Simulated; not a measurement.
# S on Mo(100): change of the work function, part 3 of 5

Aim: the work function of Mo(100) at several coverages of S (top site), and the dipole that each adsorbate carries.

Plane-wave DFT, PBE-D3(BJ), built-in PAW (the session's first sound run).

So far, work function, upper face (eV): step 2 (the clean slab) 3.90; step 3 (21 atoms, coverage 0.25 ML, cell 2x2) 4.85.

### Step 4. Adsorbate added, k-mesh 5×5×1, coverage 0.5 ML

System of this step: Mo10S (S/Mo(100)). The cell holds 22 atoms: 20 Mo and 2 S. Cell: a = 6.300 Å, b = 6.300 Å, c = 26.819 Å, α = 90.0°, β = 90.0°, γ = 90.0°. Vacuum lies along c.

Another coverage, to see how the dipoles act on each other as their distance changes.

input.yaml

```yaml
crystal:
  lattice:
    - [6.3, 0.0, 0.0]
    - [0.0, 6.3, 0.0]
    - [0.0, 0.0, 26.8190823516]
  atoms:
    - { symbol: Mo, position: [0.0, 0.0, 0.3355819518] }
    - { symbol: Mo, position: [0.25, 0.25, 0.3943087933] }
    - { symbol: Mo, position: [0.0, 0.0, 0.4511595432] }
    - { symbol: Mo, position: [0.25, 0.25, 0.5117787897] }
    - { symbol: Mo, position: [0.0, 0.0, 0.5630163685] }
    - { symbol: Mo, position: [0.0, 0.5, 0.3355819518] }
    - { symbol: Mo, position: [0.25, 0.75, 0.3943087933] }
    - { symbol: Mo, position: [0.0, 0.5, 0.4511595432] }
    - { symbol: Mo, position: [0.25, 0.75, 0.5117787897] }
    - { symbol: Mo, position: [0.0, 0.5, 0.5630163685] }
    - { symbol: Mo, position: [0.5, 0.0, 0.3355819518] }
    - { symbol: Mo, position: [0.75, 0.25, 0.3943087933] }
    - { symbol: Mo, position: [0.5, 0.0, 0.4511595432] }
    - { symbol: Mo, position: [0.75, 0.25, 0.5117787897] }
    - { symbol: Mo, position: [0.5, 0.0, 0.5630163685] }
    - { symbol: Mo, position: [0.5, 0.5, 0.3355819518] }
    - { symbol: Mo, position: [0.75, 0.75, 0.3943087933] }
    - { symbol: Mo, position: [0.5, 0.5, 0.4511595432] }
    - { symbol: Mo, position: [0.75, 0.75, 0.5117787897] }
    - { symbol: Mo, position: [0.5, 0.5, 0.5630163685] }
    - { symbol: S, position: [0.0, 0.0, 0.6644180482] }
    - { symbol: S, position: [0.5, 0.5, 0.6644180482] }
kpoints:
  mp_grid: { grid: [5, 5, 1] }
hamiltonian:
  xc: pbe
  dispersion: d3bj
scf:
  occupations: { method: fermi_dirac, width: 0.1 }
  convergence: { dr2_threshold: 1.0e-08 }
efield:
  axis: 3
  dipole_correction: true
  ramp_position: 0.97
  ramp_width: 0.06
relax:
  f_tol: 0.02
  max_steps: 60
  constraints: [{ sites: [0, 1, 5, 6, 10, 11, 15, 16] }]
output:
  bader: true
  dos: { projected: true, e_range: [-8, 4] }
  write_potential: true
  write_density: true
  volumetric_format: npy
```

Run with:

```console
> dft run input.yaml --threads 4 --pin off --max-ram 12288MiB --backend cpu --events-out ev --progress --plain --runs-dir out
```

Numbers of over 12 decimals in the logs are rounded to 6 here.

What it wrote:

```text
[...]
Crystal: 22 atoms, lattice volume = 1064.449 Å³
Basis set: ecut = 420 eV, 20845 PW (Γ), exchange–correlation on 90×90×360 points (8 copies of the dense FFT grid, shifted against one another)
Bands: 176, of which v1, the nominal top of the filled ones, is band 146 counted from 1 (145 counted from 0)
Symmetry: 16 space group operations
[...]
k-points: 6 of 25
[...]
SCF iter   1: F=—  HF=-100919.106886 eV  |F-HF|=—  |Δ(HF+E_count)|=         —  Δρ=9.59e-3  dr2=9.75e0  ethr=1.77e-3  p=-0.585 e·Å  D=-9.95e-2 V/Å  ΔV_dip=2.67 eV  dr2_dipole=1.76e0  V_vac-E_F(+/−)=6.59/3.92 eV  ⟨swp⟩=10.3  Hψ=5527  notcnv=0
[...]
SCF iter  11: F=-100918.851774 eV  HF=-100918.851774 eV  |F-HF|=6.66e-9  |Δ(HF+E_count)|=   2.02e-8  Δρ=3.71e-7  dr2=2.89e-9  ethr=3.42e-12  p=-0.577 e·Å  D=-9.81e-2 V/Å  ΔV_dip=2.63 eV  dr2_dipole=5.38e-11  V_vac-E_F(+/−)=6.64/4.01 eV  ⟨swp⟩=12.3  Hψ=7839  notcnv=0
SCF 1 converged in 11 iterations: F = -100918.851774 eV  dr2 = 2.89e-9
[...]
relax step   1: F+E_penalty+E_count = -100918.85177366 eV  Δ(F+E_penalty+E_count) = +0.000e0 eV  max|allowed force component| = 4.532e0 eV/Å  Δτ_max = 0.0000 Å  (11 SCF iters, accepted)
[...]
SCF iter  10: F=-100921.698965 eV  HF=-100921.698965 eV  |F-HF|=8.88e-10  |Δ(HF+E_count)|=   3.31e-8  Δρ=5.14e-7  dr2=6.74e-9  ethr=3.42e-12  p=-0.467 e·Å  D=-7.94e-2 V/Å  ΔV_dip=2.13 eV  dr2_dipole=2.77e-10  V_vac-E_F(+/−)=6.14/4.01 eV  ⟨swp⟩=10.7  Hψ=7353  notcnv=0
SCF 2 converged in 10 iterations: F = -100921.698965 eV  dr2 = 6.74e-9
[...]
relax step   2: F+E_penalty+E_count = -100921.69896547 eV  Δ(F+E_penalty+E_count) = -2.847e0 eV  max|allowed force component| = 3.369e0 eV/Å  Δτ_max = 0.1948 Å  (10 SCF iters, accepted)
[...]
SCF iter  11: F=-100922.289631 eV  HF=-100922.289631 eV  |F-HF|=1.83e-9  |Δ(HF+E_count)|=   1.14e-8  Δρ=4.32e-7  dr2=6.18e-9  ethr=3.42e-12  p=-0.289 e·Å  D=-4.91e-2 V/Å  ΔV_dip=1.32 eV  dr2_dipole=3.94e-11  V_vac-E_F(+/−)=5.31/3.99 eV  ⟨swp⟩=11.2  Hψ=7270  notcnv=0
SCF 3 converged in 11 iterations: F = -100922.289631 eV  dr2 = 6.18e-9
[...]
relax step   3: F+E_penalty+E_count = -100922.28963074 eV  Δ(F+E_penalty+E_count) = -5.907e-1 eV  max|allowed force component| = 3.422e0 eV/Å  Δτ_max = 0.1950 Å  (11 SCF iters, accepted)
[...]
relax step   4: F+E_penalty+E_count = -100922.55811531 eV  Δ(F+E_penalty+E_count) = -2.685e-1 eV  max|allowed force component| = 1.138e0 eV/Å  Δτ_max = 0.1937 Å  (10 SCF iters, accepted)
[...]
relax step   5: F+E_penalty+E_count = -100922.61770010 eV  Δ(F+E_penalty+E_count) = -5.958e-2 eV  max|allowed force component| = 3.041e-1 eV/Å  Δτ_max = 0.0831 Å  (10 SCF iters, accepted)
[...]
relax step   6: F+E_penalty+E_count = -100922.62342382 eV  Δ(F+E_penalty+E_count) = -5.724e-3 eV  max|allowed force component| = 2.902e-2 eV/Å  Δτ_max = 0.0213 Å  (8 SCF iters, accepted)
SCF iter   1: F=—  HF=-100922.623981 eV  |F-HF|=—  |Δ(HF+E_count)|=         —  Δρ=7.04e-5  dr2=7.93e-5  ethr=5.17e-7  p=-0.352 e·Å  D=-5.98e-2 V/Å  ΔV_dip=1.60 eV  dr2_dipole=9.63e-6  V_vac-E_F(+/−)=5.60/4.00 eV  ⟨swp⟩=2.0  Hψ=1649  notcnv=0
[...]
SCF iter   6: F=-100922.623494 eV  HF=-100922.623494 eV  |F-HF|=3.49e-9  |Δ(HF+E_count)|=   1.63e-8  Δρ=3.06e-7  dr2=2.18e-9  ethr=3.42e-12  p=-0.352 e·Å  D=-5.98e-2 V/Å  ΔV_dip=1.60 eV  dr2_dipole=2.41e-10  V_vac-E_F(+/−)=5.60/4.00 eV  ⟨swp⟩=10.2  Hψ=7308  notcnv=0
SCF 7 converged in 6 iterations: F = -100922.623494 eV  dr2 = 2.18e-9
relax step   7: F+E_penalty+E_count = -100922.62349370 eV  Δ(F+E_penalty+E_count) = -6.988e-5 eV  max|allowed force component| = 2.145e-3 eV/Å  Δτ_max = 0.0016 Å  (6 SCF iters, accepted)
[...]
SCF converged after 6 iterations
Free energy (F): -100922.623494 eV
[...]
Internal energy: -100921.895715 eV  (E = F + TS)
E sigma→0 (E₀):  -100922.259605 eV
Entropy (-TS):   -0.727778 eV (-33.081 meV/atom)
Fermi energy:    3.207130 eV
Dipole field:    D = -0.059854 V/Å  (p = -0.352091 e·Å, saw-weighted, corrected)
Work function:   Φ+ = 5.6051 eV   Φ− = 3.9998 eV
[...]
--- Forces (eV/Å), atoms counted from 1 ---
  atom   1  Mo     0.00000000     0.00000000     1.28342320
  atom   2  Mo     0.00000000    -0.00000000    -1.25131953
  atom   3  Mo     0.00000000     0.00000000     0.00088208
  atom   4  Mo    -0.00000000    -0.00000000    -0.00023615
  atom   5  Mo     0.00000000    -0.00000000    -0.00015034
  atom   6  Mo     0.00000000     0.00000000     1.21962258
  atom   7  Mo     0.00000000     0.00000000    -1.25131953
  atom   8  Mo     0.00000000     0.00000000    -0.00019731
  atom   9  Mo     0.00000000     0.00000000    -0.00023615
  atom  10  Mo    -0.00000000     0.00000000    -0.00214502
  atom  11  Mo     0.00000000     0.00000000     1.21962258
  atom  12  Mo     0.00000000     0.00000000    -1.25131953
  atom  13  Mo     0.00000000     0.00000000    -0.00019731
  atom  14  Mo     0.00000000     0.00000000    -0.00023615
  atom  15  Mo    -0.00000000    -0.00000000    -0.00214502
  atom  16  Mo     0.00000000     0.00000000     1.28342320
  atom  17  Mo     0.00000000    -0.00000000    -1.25131953
  atom  18  Mo     0.00000000     0.00000000     0.00088208
  atom  19  Mo    -0.00000000    -0.00000000    -0.00023615
  atom  20  Mo     0.00000000    -0.00000000    -0.00015034
  atom  21  S     -0.00000000     0.00000000     0.00170646
  atom  22  S     -0.00000000    -0.00000000     0.00170646
  max |Σ_I F_I| component: 6.06e-5 eV/Å
--- Band table (eV; the first three rows and the last of 6) ---
  k-point 0: bands = [... 142 lower, 3.1161, 3.1501, 3.1570, 3.3325, 3.3325, 3.3454, 3.3454, 3.8253, ... 26 higher]
  k-point 1: bands = [... 142 lower, 3.0552, 3.1195, 3.1985, 3.2181, 3.3375, 3.3644, 3.6386, 3.6596, ... 26 higher]
  k-point 2: bands = [... 142 lower, 2.7861, 2.8777, 3.1053, 3.2701, 3.5073, 3.5473, 3.5782, 3.5871, ... 26 higher]
  k-point 5: bands = [... 142 lower, 2.7460, 2.8268, 2.8895, 3.0890, 3.1245, 3.1590, 3.1663, 3.2382, ... 26 higher]
--- Relaxed structure (7 steps of the walk, 7 accepted, 0 SCFs on fresh bases) ---
  F+E_penalty+E_count = -100922.62349370 eV   max|allowed force component| = 2.145e-3 eV/Å
  atoms:
    - { symbol: Mo, position: [0.0, 0.0, 0.3355819518] }
    - { symbol: Mo, position: [0.25, 0.25, 0.3943087933] }
    - { symbol: Mo, position: [0, 0, 0.450827] }
    - { symbol: Mo, position: [0.25, 0.25, 0.511409] }
    - { symbol: Mo, position: [0, 0, 0.569644] }
    - { symbol: Mo, position: [0.0, 0.5, 0.3355819518] }
    - { symbol: Mo, position: [0.25, 0.75, 0.3943087933] }
    - { symbol: Mo, position: [0, 0.5, 0.451790] }
    - { symbol: Mo, position: [0.25, 0.75, 0.511409] }
    - { symbol: Mo, position: [0, 0.5, 0.563486] }
    - { symbol: Mo, position: [0.5, 0.0, 0.3355819518] }
    - { symbol: Mo, position: [0.75, 0.25, 0.3943087933] }
    - { symbol: Mo, position: [0.5, 0, 0.451790] }
    - { symbol: Mo, position: [0.75, 0.25, 0.511409] }
    - { symbol: Mo, position: [0.5, 0, 0.563486] }
    - { symbol: Mo, position: [0.5, 0.5, 0.3355819518] }
    - { symbol: Mo, position: [0.75, 0.75, 0.3943087933] }
    - { symbol: Mo, position: [0.5, 0.5, 0.450827] }
    - { symbol: Mo, position: [0.75, 0.75, 0.511409] }
    - { symbol: Mo, position: [0.5, 0.5, 0.569644] }
    - { symbol: S, position: [0, 0, 0.649258] }
    - { symbol: S, position: [0.5, 0.5, 0.649258] }
--- Bader charges: 22 sites ---
  site symbol  charge [e]  shift [e]
     0     Mo     -0.0678     0.0000
     1     Mo      0.0332     0.0000
     2     Mo      0.0312     0.0000
     3     Mo     -0.0085     0.0000
     4     Mo      0.4054     0.0007
     5     Mo     -0.0711     0.0000
     6     Mo      0.0333     0.0000
     7     Mo      0.0831     0.0000
     8     Mo     -0.0085     0.0000
     9     Mo      0.1407     0.0001
    10     Mo     -0.0711     0.0000
    11     Mo      0.0332     0.0000
    12     Mo      0.0831     0.0000
    13     Mo     -0.0085     0.0000
    14     Mo      0.1406     0.0001
    15     Mo     -0.0678     0.0000
    16     Mo      0.0332     0.0000
    17     Mo      0.0312     0.0000
    18     Mo     -0.0084     0.0000
    19     Mo      0.4054     0.0007
    20      S     -0.5710     0.0007
    21      S     -0.5711     0.0007
  estimated error of the sums over rays = 1.0e-3 e
```

It took 6.9 min on 4 threads of Arm Neoverse V1, shared host; peak memory 4 GiB; 27 min of CPU time.

The steps of the relaxation:

```
step  energy less that of the first step (eV)  largest force component (eV/Å)
   1                                   0.0000                          4.5315
   2                                  -2.8472                          3.3689
   3                                  -3.4379                          3.4216
   4                                  -3.7063                          1.1385
   5                                  -3.7659                          0.3041
   6                                  -3.7717                          0.0290
   7                                  -3.7717                          0.0021
```

The run keeps the 16 symmetry operations that it works with, so distortions that break them were not tested.

The atoms that moved most (Å):

```
atom     dx     dy      dz  length
 S21  0.000  0.000  -0.407   0.407
 S22  0.000  0.000  -0.407   0.407
 Mo5  0.000  0.000   0.178   0.178
Mo20  0.000  0.000   0.178   0.178
Mo13  0.000  0.000   0.017   0.017
 Mo8  0.000  0.000   0.017   0.017
Mo15  0.000  0.000   0.013   0.013
Mo10  0.000  0.000   0.013   0.013
```

The relaxed structure:

```
Mo S
1.0
     6.30000    0.00000    0.00000
     0.00000    6.30000    0.00000
     0.00000    0.00000   26.81908
Mo S
20 2
Direct
  0.00000 0.00000 0.33558
  0.25000 0.25000 0.39431
  0.00000 0.00000 0.45083
  0.25000 0.25000 0.51141
  0.00000 0.00000 0.56964
  0.00000 0.50000 0.33558
  0.25000 0.75000 0.39431
  0.00000 0.50000 0.45179
  0.25000 0.75000 0.51141
  0.00000 0.50000 0.56349
  0.50000 0.00000 0.33558
  0.75000 0.25000 0.39431
  0.50000 0.00000 0.45179
  0.75000 0.25000 0.51141
  0.50000 0.00000 0.56349
  0.50000 0.50000 0.33558
  0.75000 0.75000 0.39431
  0.50000 0.50000 0.45083
  0.75000 0.75000 0.51141
  0.50000 0.50000 0.56964
  0.00000 0.00000 0.64926
  0.50000 0.50000 0.64926
```

Numbers from this step:

* energy at zero smearing: -100922.2596 eV
* work function, upper face: 5.605 eV
* work function, lower face: 4.000 eV
* dipole along the normal: -0.3521 e·Å
* step between the vacuum levels: 1.605 eV

The density of states has structure finer than the step of the table below, so its rows give means over 0.25 eV, whole bins alone (the curve runs from -8 to 1.8 eV). Peaks (eV: height): -3.580: 51.7, -3.370: 66.4, -2.710: 94.6, -2.620: 56.3, -2.470: 54.5, 1.380: 53.8, 1.650: 61.7.

Density of states against energy, zero at the Fermi level; means over each step:

energy (eV), density of states (states/eV a cell) and a bar:
```
    -6.75        0.0 
    -6.50        0.2 
    -6.25        1.4 #
    -6.00        1.3 #
    -5.75        2.3 #
    -5.50        1.5 #
    -5.25        0.9 #
    -5.00        4.7 ###
    -4.75       15.2 ##########
    -4.50       22.7 ##############
    -4.25       18.4 ############
    -4.00       16.9 ###########
    -3.75       19.2 ############
    -3.50       39.2 #########################
    -3.25       33.8 ######################
    -3.00       28.8 ##################
    -2.75       47.0 ##############################
    -2.50       29.0 ##################
    -2.25       22.6 ##############
    -2.00       27.9 ##################
    -1.75       28.8 ##################
    -1.50       28.5 ##################
    -1.25       25.6 ################
    -1.00       20.9 #############
    -0.75       22.0 ##############
    -0.50       22.8 ###############
    -0.25       16.4 ##########
     0.00       25.1 ################
     0.25       18.4 ############
     0.50       16.6 ###########
     0.75       24.6 ################
     1.00       31.4 ####################
     1.25       27.4 #################
     1.50       37.2 ########################
```

Projected DOS per atom over height of the atomic layer and energy from the Fermi level. Layers: Mo4 Mo4 Mo4 Mo4 Mo4 S2 from below.

Ten even steps from '_' (0.00 states/eV) to '@' (2.09 states/eV), each cell a mean:
```
%%####****::
@@****====..
**--++::**::
@@::==..++__
@@::::::++..
@@--::--**..
**----==**::
**++**##++**
**++==**++%%
++++++==++%%
++@@##%%%%@@
**@@%%%%%%**
::++++++==::
..++%%++::__
..++##++::__
____..______
____________
____________
____________
____________
____________
____________
```
Columns: height of the atomic layer (Å) from 9 to 17.4 (not evenly spaced); rows upwards: energy from the Fermi level (eV) from -7.96 to 1.75.

The relaxation took 7 steps and lowered the energy by 3.8 eV; the largest force on the free atoms ends at 0.0021 eV/Å.

The covered face has 5.61 eV, +1.70 eV against the clean one; the bare back face has moved by +0.01 eV, a measure of how thin the slab is.

### Step 5. The covered slab, k-mesh 10×10×1, coverage 1 ML

System of this step: Mo5S (S/Mo(100)). The cell holds 6 atoms: 5 Mo and 1 S. Its edges and angles: a = 3.150 Å, b = 3.150 Å, c = 26.819 Å, α = 90.0°, β = 90.0°, γ = 90.0°. Vacuum lies along c.

Another coverage, to see how the dipoles act on each other as their distance changes.

input.yaml, the sections that differ from step 4:

```yaml
crystal:
  lattice:
    - [3.15, 0.0, 0.0]
    - [0.0, 3.15, 0.0]
    - [0.0, 0.0, 26.8190823516]
  atoms:
    - { symbol: Mo, position: [0.0, 0.0, 0.3355819518] }
    - { symbol: Mo, position: [0.5, 0.5, 0.3943087933] }
    - { symbol: Mo, position: [0.0, 0.0, 0.4511595432] }
    - { symbol: Mo, position: [0.5, 0.5, 0.5117787897] }
    - { symbol: Mo, position: [0.0, 0.0, 0.5630163685] }
    - { symbol: S, position: [0.0, 0.0, 0.6644180482] }
kpoints:
  mp_grid: { grid: [10, 10, 1] }
relax:
  f_tol: 0.02
  max_steps: 60
  constraints: [{ sites: [0, 1] }]
output:
  bader: true
  write_potential: true
  write_density: true
  volumetric_format: npy
# hamiltonian, scf, efield: as in step 4
```

What it wrote:

```text
[...]
Crystal: 6 atoms, lattice volume = 266.112 Å³
Basis set: ecut = 420 eV, 5241 PW (Γ), exchange–correlation on 48×48×360 points (8 copies of the dense FFT grid, shifted against one another)
Bands: 46, of which v1, the nominal top of the filled ones, is band 38 counted from 1 (37 counted from 0)
Symmetry: 8 space group operations
[...]
- { symbol: Mo, position: [0, 0.0, 0.569607] }
    - { symbol: S, position: [0, 0.0, 0.649415] }
--- Bader charges: 6 sites ---
  site symbol  charge [e]  shift [e]
     0     Mo     -0.0748     0.0000
     1     Mo      0.0326     0.0000
     2     Mo      0.0229     0.0000
     3     Mo     -0.0563     0.0000
     4     Mo      0.4671     0.0008
     5      S     -0.3915     0.0008
  estimated error of the sums over rays = 7.0e-4 e
[key lines of the parts left out:]
SCF converged after 6 iterations
Free energy (F): -25682.178550 eV
Fermi energy:    3.657107 eV
Dipole field:    D = -0.055574 V/Å  (p = -0.081729 e·Å, saw-weighted, corrected)
Work function:   Φ+ = 5.4624 eV   Φ− = 3.9719 eV
```

Elapsed: 54 s, on 4 threads; peak memory 0.65 GiB.

Step by step:

```
step  energy less that of the first step (eV)  largest force component (eV/Å)
   1                                   0.0000                          3.0799
   2                                  -0.8914                          2.0858
   3                                  -1.0137                          2.9036
   4                                  -1.1353                          0.7376
   5                                  -1.1581                          0.0390
   6                                  -1.1582                          0.0029
```

The run keeps the 8 symmetry operations that it works with, so distortions that break them were not tested.

The atoms that moved most (Å):

```
atom     dx     dy      dz  length
  S6  0.000  0.000  -0.402   0.402
 Mo5  0.000  0.000   0.177   0.177
 Mo4  0.000  0.000  -0.021   0.021
 Mo3  0.000  0.000   0.009   0.009
```

The relaxation took 6 steps and lowered the energy by 1.2 eV; the largest force on the free atoms ends at 0.0029 eV/Å.

The covered face has 5.46 eV, +1.56 eV against the clean one; the bare back face has moved by -0.02 eV, a measure of how thin the slab is.

### Step 6. Work function against coverage

This step: plane-wave DFT, PBE-D3(BJ), built-in PAW; work function against coverage.

The runs are now put side by side.

This step gave:

| Quantity | Value |
| --- | --- |
| work function of the clean face | 3.900 eV |
| largest change of the work function | 1.705 eV |

Work function of the covered face against coverage:

```
coverage (adsorbates/nm²)  work function of the covered face (eV)
                     0.00                                    3.90
                     2.52                                    4.85
                     5.04                                    5.61
                    10.08                                    5.46
```

The dipole per adsorbate comes from the change of the cell's dipole. Coverage, by row:

```
coverage (1/nm²)  coverage (ML)  work function (eV)  change (eV)  dipole per adsorbate, positive end outwards (debye)  mean height of the added atoms over the highest substrate atom (Å)
            2.52           0.25               4.848       0.9482                                                -0.99                                                               2.153
           5.039            0.5               5.605        1.705                                               -0.894                                                               2.135
           10.08              1               5.462        1.562                                               -0.417                                                                2.14
```

[end of part 3 of 5]

[Logs are printed without paths, hosts, clocks, repeated set-up lines and the standing remarks that a program may print on its own settings, such as how far it seeks lower states.]

[Hosts, paths, dates, database ids (printed as entryN), source tags and the programs' standing remarks are cut or masked in the printed files.]

[Maps of the electrostatic potential energy from the program leave out the sawtooth potential of an applied field or a dipole correction, so their vacuum need not be flat; planar profiles and work functions include it.]

[The density of states shown here was stored with 400 of the rows of the run's finer table, so its peaks can read low, often by over a quarter, or be missed, and its means over a window can be off by a tenth or more.]
